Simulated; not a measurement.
**Moving the knobs of a GW run on C3N4 (graphitic carbon nitride, triazine, flat)**

A base run on C3N4 (graphitic carbon nitride, triazine, flat), then changed inputs.

Method: G0W0 on PBE, plane waves, PAW; PAW set soft_1.

Report form: the programs' logs are mostly left out.

In doubt: GW ran without a cut-off Coulomb interaction for the vacuum (step 5), so the values of those runs are not to be relied on.

## Step 1: Starting point

The cell holds 7 atoms: 3 C and 4 N. Cell: a = 4.782 Å, b = 4.782 Å, c = 23.200 Å, α = 90.0°, β = 90.0°, γ = 120.0°. Vacuum lies along c.

Coordinates:

```xyz
7
Lattice="4.7817 0.0000 0.0000 -2.3908 4.1410 0.0000 0.0000 0.0000 23.2000" Properties=species:S:1:pos:R:3
C    -1.1242    3.4920   11.6000
C     2.3908    1.2981   11.6000
C     1.1242    3.4920   11.6000
N     1.2203    0.6758   11.6000
N     0.0000    2.7894   11.6000
N     3.5614    0.6758   11.6000
N     2.3908    2.7607   11.6000
```

The structure was relaxed with PBE. The runs that relaxed it are not among those shown. The Coulomb interaction is cut off across the vacuum.

## Step 2: The base run: 3×3×1 mesh, 254 empty bands, screening to 39 eV, PAW set soft_1 files

G0W0 replaces the xc potential by the self-energy, built once from these orbitals. Only a window of levels is corrected, while the sums run over the empty bands that the input names. This step takes PAW set soft_1 files.

Input file input.yaml:

```yaml
crystal:
  lattice:
    - [4.7816677628, 0.0, 0.0]
    - [-2.3908338814, 4.141045755, 0.0]
    - [0.0, 0.0, 23.2]
  atoms:
    - { symbol: C, position: [0.1865246384, 0.8432623192, 0.5] }
    - { symbol: C, position: [0.6567376808, 0.3134753616, 0.5] }
    - { symbol: C, position: [0.6567376808, 0.8432623192, 0.5] }
    - { symbol: "N", position: [0.3368037031, 0.1631962969, 0.5] }
    - { symbol: "N", position: [0.3368037031, 0.6736074062, 0.5] }
    - { symbol: "N", position: [0.8263925938, 0.1631962969, 0.5] }
    - { symbol: "N", position: [0.8333333333, 0.6666666667, 0.5] }
  periodic: [true, true, false]
kpoints:
  mp_grid: { grid: [3, 3, 1] }
hamiltonian:
  xc: pbe
  pseudopotentials: { kind: paw, paw: { folder: soft_1 } }
scf:
  occupations: { method: fixed }
gw:
  n_empty_bands: 254
  ecut_chi: 39.0
  qp_bands: [v2, c2]
  qp_kpoints: band_edges
  screening: { model: contour_deformation }
```

Run with:

```console
$ dft run input.yaml --threads 4 --pin off --max-ram 17510MiB --backend cpu --events-out ev --progress --plain --runs-dir out
```

Elapsed: 31 s, on 4 threads of Arm Neoverse V1, shared host; peak memory 2 GiB.

This step gave:

| Quantity | Value |
| --- | --- |
| bands summed | 270 |
| plane waves in the screening matrix | 269 |
| q-points in the mesh | 9 |
| G0W0 gap on the mesh | 4.384 eV |
| k of the valence top | 0, 0, 0 |
| k of the conduction bottom | 0, 0, 0 |
| starting gap on the mesh | 1.638 eV |
| Z at the valence top | 0.7627 |
| Z at the conduction bottom | 0.7882 |
| least direct G0W0 gap on the computed points | 4.384 eV |

The gap on the mesh goes from 1.64 eV to 4.38 eV, a correction of +2.75 eV. The program marks an edge row as in doubt. Between the two edge states, bare exchange in place of the xc potential would open the gap by 9.79 eV, and correlation takes back 7.05 eV.

## Step 3: Variant: frequency model

input.yaml, as its differences from that of step 2:

```diff
@@ -26,2 +26,2 @@
   qp_kpoints: band_edges
-  screening: { model: contour_deformation }
+  screening: { model: godby_needs }
```

Wall time 29 s (4 threads); peak memory 2 GiB; 1.8 min of CPU time.

The G0W0 gap on the mesh is 4.584 eV.

Against the base:

| setting | base | variant |
| --- | --- | --- |
| frequency model | contour deformation | plasmon pole |

| quantity | variant | base |
| --- | --- | --- |
| starting gap on the mesh | 1.638 | 1.638 |
| G0W0 gap on the mesh | 4.584 | 4.384 |
| least direct G0W0 gap on the computed points | 4.584 | 4.384 |
| Z at the valence top | 0.812 | 0.763 |
| Z at the conduction bottom | 0.832 | 0.788 |

## Step 4: Variant: taller cell

The cell differs from the one that the last finished run ended in (c 23.200 → 35.200 Å).

input.yaml, as its differences from that of step 3:

```diff
@@ -4,3 +4,3 @@
     - [-2.3908338814, 4.141045755, 0.0]
-    - [0.0, 0.0, 23.2]
+    - [0.0, 0.0, 35.2]
   atoms:
@@ -22,3 +22,3 @@
 gw:
-  n_empty_bands: 254
+  n_empty_bands: 385
   ecut_chi: 39.0
@@ -26,2 +26,2 @@
   qp_kpoints: band_edges
-  screening: { model: godby_needs }
+  screening: { model: contour_deformation }
```

It took 87 s on 4 threads; peak memory 4.4 GiB; 5.4 min of CPU time.

The G0W0 gap on the mesh is 4.390 eV.

Against the base:

| setting | base | variant |
| --- | --- | --- |
| empty bands | 254 | 385 |
| cell height (Å) | 23.2 | 35.2 |

| quantity | variant | base |
| --- | --- | --- |
| starting gap on the mesh | 1.638 | 1.638 |
| G0W0 gap on the mesh | 4.390 | 4.384 |
| least direct G0W0 gap on the computed points | 4.390 | 4.384 |
| Z at the valence top | 0.763 | 0.763 |
| Z at the conduction bottom | 0.788 | 0.788 |

## Step 5: Variant: repeated sheets, Coulomb interaction not cut

The cell differs from the one that the last finished run ended in (c 35.200 → 8.000 Å).

input.yaml, as its differences from that of step 4:

```diff
@@ -4,3 +4,3 @@
     - [-2.3908338814, 4.141045755, 0.0]
-    - [0.0, 0.0, 35.2]
+    - [0.0, 0.0, 8.0]
   atoms:
@@ -13,3 +13,3 @@
     - { symbol: "N", position: [0.8333333333, 0.6666666667, 0.5] }
-  periodic: [true, true, false]
+  periodic: [true, true, true]
 kpoints:
@@ -22,3 +22,3 @@
 gw:
-  n_empty_bands: 385
+  n_empty_bands: 87
   ecut_chi: 39.0
```

It took 3.5 s on 4 threads; peak memory 0.49 GiB; 11 s of CPU time.

Against the base:

| setting | base | variant |
| --- | --- | --- |
| empty bands | 254 | 87 |
| cell height (Å) | 23.2 | 8.0 |
| Coulomb cut-off | across the vacuum | none |

| quantity | variant | base |
| --- | --- | --- |
| starting gap on the mesh | 1.639 | 1.638 |
| G0W0 gap on the mesh | 4.118 | 4.384 |
| least direct G0W0 gap on the computed points | 4.118 | 4.384 |
| Z at the valence top | 0.759 | 0.763 |
| Z at the conduction bottom | 0.784 | 0.788 |

## Step 6: Results

```
base                                         : 4.38 eV, 31 s
frequency model                              : 4.58 eV, 29 s
taller cell                                  : 4.39 eV, 87 s
repeated sheets, Coulomb interaction not cut : 4.12 eV, 3.5 s
```

In words: Frequency model: the gap moves by +0.20 eV. Taller cell: the gap moves by +0.01 eV and the time by a factor of 2.8. The variant differs from the base in empty bands and cell height together, so the change can't be laid to one of them. Repeated sheets, Coulomb interaction not cut: the gap moves by −0.27 eV and the time by a factor of 0.11; such settings are too crude to quote. The variant differs from the base in empty bands, cell height and Coulomb cut-off together, so the change can't be laid to one of them. All runs here use a coarse mesh and modest cutoffs; they test settings and are not final values. Mesh or cutoff lie under what a gap needs, so these runs test behaviour and cost; their gaps are not to be quoted. The mesh in the plane is coarse for a sheet; gap and any exciton binding can still move on denser ones. The program marks a band-edge row as in doubt, so the gap is less sure than its digits.

[Paths, hosts, dates, memory and timing lines, banners, echoed tables and standing remarks are left out of the program output.]

[Logs are printed without paths, hosts, clocks, repeated set-up lines and the standing remarks that a program may print on its own settings, such as how far it seeks lower states.]

[Runs of the session that timed out or met a known fault of the program may be left out.]

[Cells called generated may have been cut or substituted from an entry of the Crystallography Open Database or the Materials Project.]

[Hosts, paths, dates, database ids (printed as entryN), source tags and the programs' standing remarks are cut or masked in the printed files.]
